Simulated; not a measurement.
# GeS2 monolayer (2H): modes against uniaxial strain along the armchair direction, normal to a, with the width clamped

Aim: how do the optical modes of GeS2 monolayer (2H) shift and split under this strain?

Calculated with an electronic-structure code; DFT PBE, scalar-relativistic, plane waves, PAW; PAW set soft_1.

## 1. The structure

The cell holds 3 atoms: 1 Ge and 2 S. Cell: a = 3.470 Å, b = 3.470 Å, c = 30.000 Å, α = 90.0°, β = 90.0°, γ = 120.0°. Vacuum lies along c. The height across the vacuum is the one that the program set for its solve, not the one typed.

Structure file:

```cif
data_structure
_symmetry_space_group_name_H-M 'P 1'
_symmetry_Int_Tables_number 1
_cell_length_a 3.4700
_cell_length_b 3.4700
_cell_length_c 30.0000
_cell_angle_alpha 90.000
_cell_angle_beta 90.000
_cell_angle_gamma 120.000
_cell_volume 312.83
loop_
_atom_site_label
_atom_site_type_symbol
_atom_site_fract_x
_atom_site_fract_y
_atom_site_fract_z
_atom_site_occupancy
Ge1 Ge 0.33333 0.66667 0.33333 1
S2 S 0.66667 0.33333 0.38500 1
S3 S 0.66667 0.33333 0.28167 1
```

## 2. Bringing the structure to rest

The cell and atoms are relaxed, since residual forces and stress would shift the frequencies. The program lengthens the typed cell of 20.0 Å along the normal to 30.0 Å, as its cut-off of the electrostatics needs, and moves no atom.

input.yaml

```yaml
crystal:
  lattice:
    - [3.47, 0.0, 0.0]
    - [-1.735, 3.00511, 0.0]
    - [0.0, 0.0, 20.0]
  atoms:
    - { symbol: Ge, position: [0.333333, 0.666667, 0.5] }
    - { symbol: S, position: [0.666667, 0.333333, 0.5775] }
    - { symbol: S, position: [0.666667, 0.333333, 0.4225] }
  periodic: [true, true, false]
kpoints:
  mp_grid: { grid: [15, 15, 1] }
hamiltonian:
  xc: pbe
  pseudopotentials: { kind: paw, paw: { folder: soft_1 } }
scf:
  occupations: { method: gaussian, width: 0.1 }
output:
  forces: true
  stress: true
  eigenvalues: true
  write_density: true
  write_potential: true
  elf: true
  volumetric_format: npy
relax:
  adjacent_minimum: "off"
  f_tol: 0.005
  max_steps: 80
  cell: { stress_2d_tol: 0.02 }
```

Launch:

```sh
$ dft run input.yaml --threads 4 --pin off --max-ram 16384MiB --backend cpu --events-out ev --progress --plain --runs-dir out
```

Numbers of over 12 decimals in the logs are rounded to 6 here.

Log:

```text
Warning: crystal.periodic: the lattice vector that does not repeat stood 0.000° off the slab's normal, 20.000 Å along it as the deck builds it. The run solves the slab on a vector along the normal, 30.000 Å long, with every atom where it was (on the deck's vector they left 16.90 Å outside them, and the widest stretch free of ions among them is 1.55 Å). A fractional position that the run reports is one of the run's ce [...]
Warning: the atoms were moved onto the symmetric positions of the space group found under crystal.symmetry.tolerance 1.0e-5 (fractional; no operation is sought that the atoms, as they stand in a round, miss by more than twice it, and no atom is moved by as much as it), and the run uses the moved positions. Before a round's move an operation carried an atom to 4.63e-6 Å from where it should land, the largest such dist [...]
crystal.periodic: the lattice vector that does not repeat stood 0.000° off the slab's normal, 20.000 Å along it as the deck builds it. The run solves the slab on a vector along the normal, 30.000 Å long, with every atom where it was (on the deck's vector they left 16.90 Å outside them, and the widest stretch free of ions among them is 1.55 Å). A fractional position that the run reports is one of the run's cell, which [...]
Engine: dft, aarch64-unknown-linux-gnu
Pseudopotentials: kind: paw
Pseudopotential: Ge, paw, valence charge 14, recommended cutoff 420 eV (normal), soft_1/Ge.paw
Pseudopotential: S, paw, valence charge 6, recommended cutoff 420 eV (normal), soft_1/S.paw
Functional definition: PBE
  parameter kappa = 0.804
  parameter beta = 0.066725
  exchange = pbe_x(kappa = kappa, mu = beta*pi^2/3)
  correlation = pbe_c(beta = beta)
Crystal: 3 atoms, lattice volume = 312.832 Å³
Basis set: ecut = 420 eV, 6083 PW (Γ), exchange–correlation on 48×48×432 points (8 copies of the dense FFT grid, shifted against one another)
Bands: 17, of which v1, the nominal top of the filled ones, is band 13 counted from 1 (12 counted from 0)
Symmetry: 12 space group operations
Space group: P-6m2 (ITA 187), of the structure as read, at distance tolerance 6.8e-5 Å
k-points: 27 of 225 (time reversal used)
Non-local potential: Ge, projectors of the file, l = 0: 2, l = 1: 2, l = 2: 3, l = 3: 1
Non-local potential: S, projectors of the file, l = 0: 2, l = 1: 2, l = 2: 1
PAW form: soft (Blöchl's): semilocal exchange-correlation on the pseudo side does not see the compensation charge
PAW one-centre angular grid: Ge, 590 points (default); XC on 64 Gauss nodes
PAW one-centre angular grid: S, 110 points (default); XC on 64 Gauss nodes
Initial density: superposition of atomic densities (neutral atoms: chi_scale 0, normalization atom)
Initial wavefunctions: pseudopotential atomic-orbital guess
Functional: x = pbe(κ = 0.804, μ = 0.219515), c = pbe(β = 0.066725)
SCF iter   1: F=—  HF=-6098.987786 eV  |F-HF|=—  |Δ(HF+E_count)|=         —  Δρ=1.99e-2  dr2=1.62e0  ethr=3.10e-3  ⟨swp⟩=13.7  Hψ=4167  notcnv=0
preconditioner: auto → LDOS  [insulator: Δε(μ)=0.178 eV  Ē_g=9.449 eV  σ=0.100 eV  W_gap=0.79  n_scr=16 (ndim 8)  ℏωp=8.4 eV  f_vac=0.763  D(μ)=0.24/eV (n_scr^D=2)  ε∞_Penn≈1.8  β→1.0]
SCF iter   2: F=—  HF=-6099.309147 eV  |F-HF|=—  |Δ(HF+E_count)|=   3.21e-1  Δρ=1.83e-2  dr2=2.90e0  ethr=3.10e-3  ⟨swp⟩=5.1  Hψ=1514  notcnv=0
SCF iter   3: F=—  HF=-6098.577979 eV  |F-HF|=—  |Δ(HF+E_count)|=   7.31e-1  Δρ=2.41e-3  dr2=1.47e-2  ethr=3.10e-3  ⟨swp⟩=5.0  Hψ=1513  notcnv=0
SCF iter   4: F=—  HF=-6098.579942 eV  |F-HF|=—  |Δ(HF+E_count)|=   1.96e-3  Δρ=5.92e-4  dr2=2.66e-3  ethr=5.65e-5  ⟨swp⟩=2.7  Hψ=998  notcnv=0
SCF iter   5: F=—  HF=-6098.579320 eV  |F-HF|=—  |Δ(HF+E_count)|=   6.21e-4  Δρ=1.12e-4  dr2=2.95e-5  ethr=1.02e-5  ⟨swp⟩=2.6  Hψ=880  notcnv=0
SCF iter   6: F=—  HF=-6098.579422 eV  |F-HF|=—  |Δ(HF+E_count)|=   1.02e-4  Δρ=3.68e-5  dr2=3.37e-6  ethr=1.14e-7  ⟨swp⟩=4.0  Hψ=1145  notcnv=0
SCF iter   7: F=—  HF=-6098.579427 eV  |F-HF|=—  |Δ(HF+E_count)|=   4.45e-6  Δρ=8.60e-6  dr2=3.55e-7  ethr=1.30e-8  ⟨swp⟩=2.4  Hψ=868  notcnv=0
SCF iter   8: F=-6098.579427 eV  HF=-6098.579427 eV  |F-HF|=1.73e-7  |Δ(HF+E_count)|=   4.49e-7  Δρ=1.72e-6  dr2=7.09e-9  ethr=3.85e-10  ⟨swp⟩=21.2  Hψ=5733  notcnv=0
SCF 1 converged in 8 iterations: F = -6098.579427 eV  dr2 = 7.09e-9
  greatest PAW one-centre occupation: 0.999 electrons in one spin orbital (limit 2), on the Ge atom at site 0 (counted from 0), in its partial waves of l = 2
relax step   1: F+E_penalty+E_count = -6098.57942742 eV  Δ(F+E_penalty+E_count) = +0.000e0 eV  max|allowed force component| = 2.683e-1 eV/Å  Δτ_max = 0.0000 Å  P = -2.793 N/m  Ω = 312.832 Å³  fix = [c, alpha, beta]  reactions: c -0.000 N/m  (8 SCF iters, dr2 threshold 1.00e-7 eV, accepted)
Crystal: 3 atoms, lattice volume = 299.596 Å³
Basis set: ecut = 420 eV, 5909 PW (Γ), exchange–correlation on 48×48×432 points (8 copies of the dense FFT grid, shifted against one another)
Initial density: handed on by an earlier stage of this run
Initial wavefunctions: those handed on with the density
iter 1 solved again at ethr=1.85e-5 eV; its pass at ethr=3.10e-3 eV (dr2=4.81e-3 eV) is discarded
SCF iter   1: F=—  HF=-6098.626426 eV  |F-HF|=—  |Δ(HF+E_count)|=         —  Δρ=9.41e-4  dr2=5.89e-3  ethr=1.85e-5  ⟨swp⟩=3.7  Hψ=4314  notcnv=0
preconditioner: auto → LDOS  [metal: Δε(μ)=0.080 eV  Ē_g=9.385 eV  σ=0.100 eV  W_gap=0.38  n_scr=16 (ndim 8)  ℏωp=8.6 eV  f_vac=0.765  D(μ)=1.22/eV (n_scr^D=8)  β→1.0]
SCF iter   2: F=—  HF=-6098.626089 eV  |F-HF|=—  |Δ(HF+E_count)|=   3.38e-4  Δρ=7.51e-4  dr2=5.05e-3  ethr=1.85e-5  ⟨swp⟩=4.0  Hψ=1063  notcnv=0
SCF iter   3: F=—  HF=-6098.624934 eV  |F-HF|=—  |Δ(HF+E_count)|=   1.16e-3  Δρ=1.12e-4  dr2=9.66e-5  ethr=1.85e-5  ⟨swp⟩=3.0  Hψ=721  notcnv=0
SCF iter   4: F=—  HF=-6098.624968 eV  |F-HF|=—  |Δ(HF+E_count)|=   3.45e-5  Δρ=2.82e-5  dr2=2.13e-6  ethr=3.72e-7  ⟨swp⟩=3.7  Hψ=1103  notcnv=0
SCF iter   5: F=—  HF=-6098.624969 eV  |F-HF|=—  |Δ(HF+E_count)|=   4.89e-7  Δρ=1.14e-5  dr2=4.03e-7  ethr=1.15e-9  ⟨swp⟩=21.2  Hψ=6479  notcnv=0
SCF iter   6: F=-6098.624969 eV  HF=-6098.624969 eV  |F-HF|=1.37e-7  |Δ(HF+E_count)|=   7.21e-7  Δρ=2.81e-6  dr2=1.77e-8  ethr=1.15e-9  ⟨swp⟩=14.6  Hψ=4602  notcnv=0
SCF 2 converged in 6 iterations: F = -6098.624969 eV  dr2 = 1.77e-8
relax step   2: F+E_penalty+E_count = -6098.62496938 eV  Δ(F+E_penalty+E_count) = -4.554e-2 eV  max|allowed force component| = 2.652e-1 eV/Å  Δτ_max = 0.0023 Å  P = -0.491 N/m  Ω = 299.596 Å³  energy of the carried Pulay correction = +4.088e-4 eV  fix = [c, alpha, beta]  reactions: c -0.000 N/m  (6 SCF iters, dr2 threshold 3.00e-7 eV, accepted)
Crystal: 3 atoms, lattice volume = 297.209 Å³
Basis set: ecut = 420 eV, 5825 PW (Γ), exchange–correlation on 48×48×432 points (8 copies of the dense FFT grid, shifted against one another)
iter 1 solved again at ethr=4.10e-5 eV; its pass at ethr=3.10e-3 eV (dr2=1.07e-2 eV) is discarded
SCF iter   1: F=—  HF=-6098.592570 eV  |F-HF|=—  |Δ(HF+E_count)|=         —  Δρ=2.15e-3  dr2=1.02e-2  ethr=4.10e-5  ⟨swp⟩=3.1  Hψ=3961  notcnv=0
preconditioner: auto → LDOS  [metal: Δε(μ)=0.052 eV  Ē_g=9.659 eV  σ=0.100 eV  W_gap=0.27  n_scr=16 (ndim 8)  ℏωp=8.6 eV  f_vac=0.770  D(μ)=0.77/eV (n_scr^D=6)  β→1.0]
SCF iter   2: F=—  HF=-6098.590740 eV  |F-HF|=—  |Δ(HF+E_count)|=   1.83e-3  Δρ=6.95e-4  dr2=1.91e-3  ethr=3.91e-5  ⟨swp⟩=2.0  Hψ=674  notcnv=0
SCF iter   3: F=—  HF=-6098.590218 eV  |F-HF|=—  |Δ(HF+E_count)|=   5.22e-4  Δρ=1.59e-4  dr2=2.06e-4  ethr=7.36e-6  ⟨swp⟩=3.3  Hψ=880  notcnv=0
SCF iter   4: F=—  HF=-6098.590205 eV  |F-HF|=—  |Δ(HF+E_count)|=   1.38e-5  Δρ=3.86e-5  dr2=1.15e-5  ethr=7.94e-7  ⟨swp⟩=2.9  Hψ=771  notcnv=0
SCF iter   5: F=—  HF=-6098.590203 eV  |F-HF|=—  |Δ(HF+E_count)|=   1.56e-6  Δρ=9.03e-6  dr2=3.09e-7  ethr=4.44e-8  ⟨swp⟩=3.3  Hψ=916  notcnv=0
SCF iter   6: F=-6098.590203 eV  HF=-6098.590203 eV  |F-HF|=7.88e-8  |Δ(HF+E_count)|=   1.77e-7  Δρ=2.84e-6  dr2=2.24e-8  ethr=1.15e-9  ⟨swp⟩=20.0  Hψ=5610  notcnv=0
SCF 3 converged in 6 iterations: F = -6098.590203 eV  dr2 = 2.24e-8
relax step   3: F+E_penalty+E_count = -6098.59020332 eV  Δ(F+E_penalty+E_count) = +3.477e-2 eV  max|allowed force component| = 8.606e-1 eV/Å  Δτ_max = 0.0668 Å  P = +0.317 N/m  Ω = 297.209 Å³  energy of the carried Pulay correction = +4.844e-4 eV  fix = [c, alpha, beta]  (6 SCF iters, dr2 threshold 3.00e-7 eV, rejected (line search))
[...]
relax step   4: F+E_penalty+E_count = -6098.63073574 eV  Δ(F+E_penalty+E_count) = -5.766e-3 eV  max|allowed force component| = 3.584e-2 eV/Å  Δτ_max = 0.0152 Å  P = +0.028 N/m  Ω = 297.378 Å³  energy of the carried Pulay correction = +4.790e-4 eV  fix = [c, alpha, beta]  reactions: c +0.000 N/m  (10 SCF iters, accepted)
[...]
relax step   5: F+E_penalty+E_count = -6098.63082254 eV  Δ(F+E_penalty+E_count) = -8.680e-5 eV  max|allowed force component| = 6.415e-4 eV/Å  Δτ_max = 0.0025 Å  P = -0.001 N/m  Ω = 297.582 Å³  energy of the carried Pulay correction = +4.725e-4 eV  fix = [c, alpha, beta]  reactions: c -0.000 N/m  (4 SCF iters, dr2 threshold 8.03e-8 eV, accepted)
Initial wavefunctions: pseudopotential atomic-orbital guess (no wavefunctions were taken with the density)
iter 1 solved again at ethr=1.09e-6 eV; its pass at ethr=3.10e-3 eV (dr2=2.83e-4 eV) is discarded
SCF iter   1: F=—  HF=-6098.630350 eV  |F-HF|=—  |Δ(HF+E_count)|=         —  Δρ=1.44e-5  dr2=2.12e-7  ethr=1.09e-6  ⟨swp⟩=4.9  Hψ=5986  notcnv=0
eigensolver tolerance schedule: the retry pair's looser diagonalisation over-reported the residual by 1332.11 of it (diagonalisation noise at 0.88 of the residual, at the tolerance the schedule requests for it); recorded, not acted on — ethr = c·dr2/N_el stays at c = 1.0e-1
SCF iter   2: F=—  HF=-6098.630364 eV  |F-HF|=—  |Δ(HF+E_count)|=   1.43e-5  Δρ=6.36e-6  dr2=3.14e-7  ethr=8.17e-10  ⟨swp⟩=5.0  Hψ=1557  notcnv=0
SCF iter   3: F=—  HF=-6098.630364 eV  |F-HF|=—  |Δ(HF+E_count)|=   8.23e-8  Δρ=1.89e-6  dr2=1.67e-8  ethr=8.17e-10  ⟨swp⟩=2.6  Hψ=869  notcnv=0
SCF iter   4: F=—  HF=-6098.630364 eV  |F-HF|=—  |Δ(HF+E_count)|=   5.08e-9  Δρ=5.03e-7  dr2=2.04e-9  ethr=6.44e-11  ⟨swp⟩=3.0  Hψ=992  notcnv=0
SCF iter   5: F=—  HF=-6098.630364 eV  |F-HF|=—  |Δ(HF+E_count)|=   5.26e-9  Δρ=9.56e-8  dr2=1.51e-11  ethr=7.85e-12  ⟨swp⟩=3.2  Hψ=865  notcnv=0
SCF iter   6: F=-6098.630364 eV  HF=-6098.630364 eV  |F-HF|=2.91e-10  |Δ(HF+E_count)|=   1.15e-9  Δρ=2.12e-8  dr2=8.58e-13  ethr=1.00e-12  ⟨swp⟩=14.5  Hψ=4010  notcnv=0
SCF 6 converged in 6 iterations: F = -6098.630364 eV  dr2 = 8.58e-13
relax step   6: F+E_penalty+E_count = -6098.63036435 eV  Δ(F+E_penalty+E_count) = +4.582e-4 eV  max|allowed force component| = 9.895e-4 eV/Å  Δτ_max = 0.0000 Å  P = -0.002 N/m  Ω = 297.582 Å³  fix = [c, alpha, beta]  reactions: c -0.000 N/m  stress off target by 2.19e-3 N/m on what of the cell is left free  SCF on the basis re-selected at this cell (its energy is not comparable with the rows above)  (6 SCF iters)
basis re-selected at this cell: Δ(F+E_penalty+E_count) = +4.582e-4 eV, ΔP = -0.001 N/m vs the last step (what re-selecting the basis moved, of the pressure what is left beyond the Pulay correction that the steps carried, after the strain that the cell walked since its last selection, with what the two solves' SCF thresholds leave and, on support functions, any second-order correction that the steps lacked; it is no m [...]
SCF converged after 6 iterations
Free energy (F): -6098.630364 eV
Harris-Foulkes:  -6098.630364 eV  (|F-HF|=2.91e-10)
Internal energy: -6098.624925 eV  (E = F + TS)
E sigma→0 (E₀):  -6098.627645 eV
Entropy (-TS):   -0.005439 eV (-1.813 meV/atom)
Fermi energy:    -5.974376 eV
--- Per-component energies (eV) ---
  E_band       = -499.193833
  E_kinetic    = 301.590136
  E_local      = -40448.389988  (includes V_loc(G=0)·N_el)
  E_nonlocal   = 289.451326
  E_hartree    = 19950.752236
  E_xc         = -246.971395
  E_vxc        = -227.365650  (∫ρ·V_xc dr)
  E_paw        = -3233.424475  (= ΣΔE_a)
  E_vpaw       = -315.984187  (= ΣTr[D̂ρ^β])
  E_aug_tail   = 0.000016  (compensation charges beyond the density's cutoff)
  E_ewald      = 17288.367218
  E_smearing   = -0.005439  (= −TS)
  E_closure    = -0.000000  (closes the sum)
  Σ components = -6098.630364   (vs F -6098.630364, Δ=0.00e0)
--- Forces (eV/Å), atoms counted from 1 ---
  atom   1  Ge    -0.00000000     0.00000000     0.00000000
  atom   2  S      0.00000000     0.00000000     0.00098954
  atom   3  S      0.00000000     0.00000000    -0.00098954
  max |Σ_I F_I| component: 7.86e-17 eV/Å
--- 2D stress c σ (N/m, compression-positive) ---
       -0.002185       0.000000       0.000000
        0.000000      -0.002185       0.000000
        0.000000       0.000000       0.000000
  P = ½ c Tr σ = -0.0022 N/m
--- Band table (eV; the first three rows and the last of 27) ---
  k-point 0: bands = [... 9 lower, -6.9807, -6.9807, -5.8632, -5.8632, -5.0447, -1.7091, -1.7091, -1.1777]
  k-point 1: bands = [... 9 lower, -7.5368, -7.0925, -6.1749, -5.9150, -4.6866, -1.8771 (-1.8771°), -1.5774, -0.9458]
  k-point 2: bands = [... 9 lower, -8.0027, -7.3785, -6.8676, -6.0556, -4.3319, -2.1501, -1.2623, -0.5124]
  k-point 26: bands = [... 9 lower, -10.4705, -9.7673, -8.9382, -6.3408, -5.1439, -3.3947, 0.1104, 1.0132]
  ° read free of the cell's end (the report's vacuum.weakly_bound_levels)
--- Relaxed structure (5 steps of the walk, 4 accepted, 1 SCFs on fresh bases) ---
  F+E_penalty+E_count = -6098.63036435 eV   max|allowed force component| = 9.895e-4 eV/Å   (the final SCF, on the basis selected at the relaxed cell)
  cell:  # Å, volume = 297.5819 Å³
    - [3.384366, 0, 0.0]
    - [-1.692183, 2.930947, 0.0]
    - [0.0, 0.0, 30.0]
  atoms:
    - { symbol: Ge, position: [0.333333, 0.666667, 0.333333] }
    - { symbol: S, position: [0.666667, 0.333333, 0.384487] }
    - { symbol: S, position: [0.666667, 0.333333, 0.282180] }
```

Wall time 31 s (4 threads of Arm Neoverse V1, shared host); peak memory 0.62 GiB.

The steps of the relaxation:

```csv
step,energy less that of the first step (eV),largest force component (eV/Å),volume (Å³)
1,0.0000,0.2683,312.83
2,-0.0455,0.2652,299.60
3,-0.0108,0.8606,297.21
4,-0.0513,0.0358,297.38
5,-0.0514,0.0006,297.58
6*,-0.0509,0.0010,297.58
```

Relaxation steps marked * repeat the geometry before them on a plane-wave basis chosen anew for their cell, so energy and pressure can jump there. Relaxation step 3 was tried and not accepted.

Forces are held to the 12 operations that the run works with; a distortion that breaks them can't arise in this run.

```csv
cell as run,before,after,change
a (Å),3.470,3.384,-2.5 %
b (Å),3.470,3.384,-2.5 %
```

The atoms that moved most (Å, along periodic axes as changes of fractional coordinates times the final cell, across vacuum about the mean position):

```csv
atom,dx,dy,dz,length
S2,0.000,0.000,-0.015,0.015
S3,0.000,0.000,0.015,0.015
```

The relaxed structure:

```xyz
3
Lattice="3.3844 0.0000 0.0000 -1.6922 2.9309 0.0000 0.0000 0.0000 30.0000" Properties=species:S:1:pos:R:3
Ge    0.0000    1.9540   10.0000
S     1.6922    0.9770   11.5346
S     1.6922    0.9770    8.4654
```

Numbers from this step:

- gap on the k-mesh: 0 eV
- area per atom: 3.306 Å²

Electrostatic potential energy in the ac plane at fractional y = 0.333, with atoms of S within 0.2 Å of it. With pseudopotentials it is smooth inside the atoms' cores, unlike the true potential.

Ten even steps from '0' (-32 eV) to '9' (0 eV), each cell a mean:
```
99999999999999999
99999999999999999
99999999999999999
99999999999999999
99999999999999999
99999999999999999
99999999999999999
99999999999999999
99999999999999999
99999999999999999
99999999999999999
99999999999999999
99999999999999999
99999999999999999
89999885200000036
77666777655445677
77777777543333467
89999986321111247
99999999999999999
99999999999999999
99999999999999999
99999999999999999
99999999999999999
99999999999999999
```
Columns run along a (3.4 Å; values clipped at the 3rd and 97th percentile), rows up along c (30.0 Å). Atoms in or near the plane, at fractional coordinates: S at (0.67, 0.38), S at (0.67, 0.28).

Valence density in the ac plane at fractional y = 0.333, with atoms of S within 0.2 Å of it. It is the smooth field of the valence electrons, not physical close to the nuclei.

Ten steps, logarithmic in the rise over the least value, from '0' (0.00 × 1e-1 e/Å³) to '9' (9.89 × 1e-1 e/Å³), each cell a mean:
```
00000000000000000
00000000000000000
00000000000000000
00000000000000000
00000000000000000
00000000000000000
00000000000000000
00000000000000000
00000000000000000
00000000000000000
00000000000000000
00000000000000000
00000000000000000
32111234556666543
75545678999999998
77777777888888887
77666778899999988
65444578999999998
21111123344444432
00000000000000000
00000000000000000
00000000000000000
00000000000000000
00000000000000000
```
Columns run along a (3.4 Å), rows up along c (30.0 Å). Atoms in or near the plane, at fractional coordinates: S at (0.67, 0.38), S at (0.67, 0.28).

ELF in the ac plane at fractional y = 0.333, with atoms of S within 0.2 Å of it. It is the smooth field of the valence electrons, not physical close to the nuclei.

Values, 24 rows by 14 columns, each cell a mean:
```
0.00 0.00 0.00 0.00 0.00 0.00 0.00 0.00 0.00 0.00 0.00 0.00 0.00 0.00
0.00 0.00 0.00 0.00 0.00 0.00 0.00 0.00 0.00 0.00 0.00 0.00 0.00 0.00
0.00 0.00 0.00 0.00 0.00 0.00 0.00 0.00 0.00 0.00 0.00 0.00 0.00 0.00
0.00 0.00 0.00 0.00 0.00 0.00 0.00 0.00 0.00 0.00 0.00 0.00 0.00 0.00
0.00 0.00 0.00 0.00 0.00 0.00 0.00 0.00 0.00 0.00 0.00 0.00 0.00 0.00
0.00 0.00 0.00 0.00 0.00 0.00 0.00 0.00 0.00 0.00 0.00 0.00 0.00 0.00
0.00 0.00 0.00 0.00 0.00 0.00 0.00 0.00 0.00 0.00 0.00 0.00 0.00 0.00
0.00 0.00 0.00 0.00 0.00 0.00 0.00 0.00 0.00 0.00 0.00 0.00 0.00 0.00
0.00 0.00 0.00 0.00 0.00 0.00 0.00 0.00 0.00 0.00 0.00 0.00 0.00 0.00
0.00 0.00 0.00 0.00 0.00 0.00 0.00 0.00 0.00 0.00 0.00 0.00 0.00 0.00
0.00 0.00 0.00 0.00 0.00 0.00 0.00 0.00 0.00 0.00 0.00 0.00 0.00 0.00
0.00 0.00 0.00 0.00 0.00 0.00 0.00 0.00 0.00 0.00 0.00 0.00 0.00 0.00
0.01 0.00 0.00 0.00 0.00 0.02 0.04 0.07 0.10 0.11 0.11 0.09 0.06 0.03
0.22 0.06 0.02 0.03 0.13 0.36 0.56 0.67 0.74 0.76 0.75 0.71 0.63 0.47
0.59 0.26 0.10 0.14 0.43 0.74 0.83 0.76 0.52 0.38 0.43 0.65 0.82 0.81
0.44 0.35 0.31 0.32 0.39 0.49 0.53 0.52 0.48 0.43 0.45 0.50 0.53 0.52
0.48 0.35 0.28 0.30 0.42 0.56 0.63 0.62 0.52 0.44 0.47 0.57 0.63 0.61
0.56 0.23 0.07 0.12 0.40 0.73 0.83 0.79 0.61 0.51 0.55 0.70 0.83 0.80
0.15 0.04 0.01 0.02 0.09 0.27 0.45 0.57 0.64 0.66 0.65 0.61 0.52 0.37
0.00 0.00 0.00 0.00 0.00 0.01 0.02 0.04 0.05 0.06 0.06 0.05 0.03 0.01
0.00 0.00 0.00 0.00 0.00 0.00 0.00 0.00 0.00 0.00 0.00 0.00 0.00 0.00
0.00 0.00 0.00 0.00 0.00 0.00 0.00 0.00 0.00 0.00 0.00 0.00 0.00 0.00
0.00 0.00 0.00 0.00 0.00 0.00 0.00 0.00 0.00 0.00 0.00 0.00 0.00 0.00
0.00 0.00 0.00 0.00 0.00 0.00 0.00 0.00 0.00 0.00 0.00 0.00 0.00 0.00
```
Columns run along a (3.4 Å), rows up along c (30.0 Å). Atoms in or near the plane, at fractional coordinates: S at (0.67, 0.38), S at (0.67, 0.28).

(Part 1 of 3 ends here.)

[Logs are printed without paths, hosts, clocks, repeated set-up lines and the standing remarks that a program may print on its own settings, such as how far it seeks lower states.]

[Hosts, paths, dates, database ids (printed as entryN), source tags and the programs' standing remarks are cut or masked in the printed files.]
